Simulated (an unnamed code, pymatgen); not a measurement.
# Indexing a powder pattern

A single-phase powder gives the lines below with Mo Kα (mean) X-rays, λ = 0.71073 Å. It contains Ag, Ni and S.

The pattern is calculated, not measured: kinematic powder X-ray diffraction, neutral independent atoms without anomalous dispersion, Lorentz-polarisation factor of an unpolarised beam without monochromator (pymatgen; isotropic B of 1.03 Å² (Ag), 1.27 Å² (Ni) and 1.16 Å² (S)). Listed are lines of intensity 1 or more between 2° and 30°.

```tsv
2θ (°)	I
10.302	3.6
12.190	58.4
13.613	8.1
13.998	46.2
15.985	36.6
16.647	66.1
17.411	100.0
18.312	58.9
20.005	19.3
20.689	9.9
22.300	7.8
23.491	2.4
24.077	15.9
24.081	1.6
24.520	17.6
24.620	42.3
25.344	16.4
26.670	5.3
28.149	2.3
28.211	9.4
28.934	8.4
```

Find the lattice, the cell and the symmetry.

The lines index on orthorhombic axes, where 1/d² = h²/a² + k²/b² + l²/c². Least squares over the listed lines gives 1/a² = 0.095265, 1/b² = 0.022317 and 1/c² = 0.015958 Å⁻².

```
2θ (°)  1/d² obs  hkl  1/d² calc
10.302   0.06383  002    0.06383
12.190   0.08927  020    0.08927
13.613   0.11123  101    0.11122
13.998   0.11758  110    0.11758
15.985   0.15309  022    0.15310
16.647   0.16594  013    0.16594
17.411   0.18140  112    0.18141
18.312   0.20050  121    0.20049
20.005   0.23889  103    0.23888
20.689   0.25533  004    0.25532
22.300   0.29612  130    0.29612
23.491   0.32814  123    0.32815
24.077   0.34447  033    0.34447
24.081   0.34458  024    0.34459
24.520   0.35707  040    0.35707
24.620   0.35994  132    0.35995
25.344   0.38107  200    0.38106
26.670   0.42125  015    0.42126
28.149   0.46829  141    0.46829
28.211   0.47032  220    0.47033
28.934   0.49421  105    0.49421
```

Cell: a = 3.2399 Å, b = 6.6940 Å, c = 7.9162 Å; volume 171.7 Å³. The axes may be named in another order, which changes the symbols below.

All indices obey h+k+l=2n, so the lattice is body-centred (I). The space group sets no further condition on zones or rows. Absences alone leave I222, I2_12_12_1, I2mm, Im2m, Imm2 and Immm; intensities must choose among them.

The lines alone don't give the cell's content. In the model, 2 formula units of NiAg2S2 fill the cell, 17.2 Å³ a site, density 6.55 g/cm³.

The pattern was computed from this structure, NiAg2S2, Immm (no. 71):

```csv
site,atom,x,y,z
4j,Ag,0,1/2,0.8004
2a,Ni,0,0,0
4h,S,1/2,0.7703,0
```

The structure is made up (other elements in a known structure type) and was relaxed with DFT (PBE) in that symmetry; it need not be stable.

Run times and hardware (NiAg2S2), all on 4 threads of Intel Xeon Platinum 8488C (Sapphire Rapids), shared host:

| program | run | level | atoms | k-mesh | cutoff | wall time |
| --- | --- | --- | --- | --- | --- | --- |
| pymatgen | X-ray powder pattern | – | – | – | – | 3.3 s |
| unnamed code | cell relaxation | PBE, spin-polarised | 5 | 9×9×9 | 420 eV | 98 s |

[Logs are printed without paths, hosts, clocks, repeated set-up lines and the standing remarks that a program may print on its own settings, such as how far it seeks lower states.]

[A formula made up here can match a known compound.]
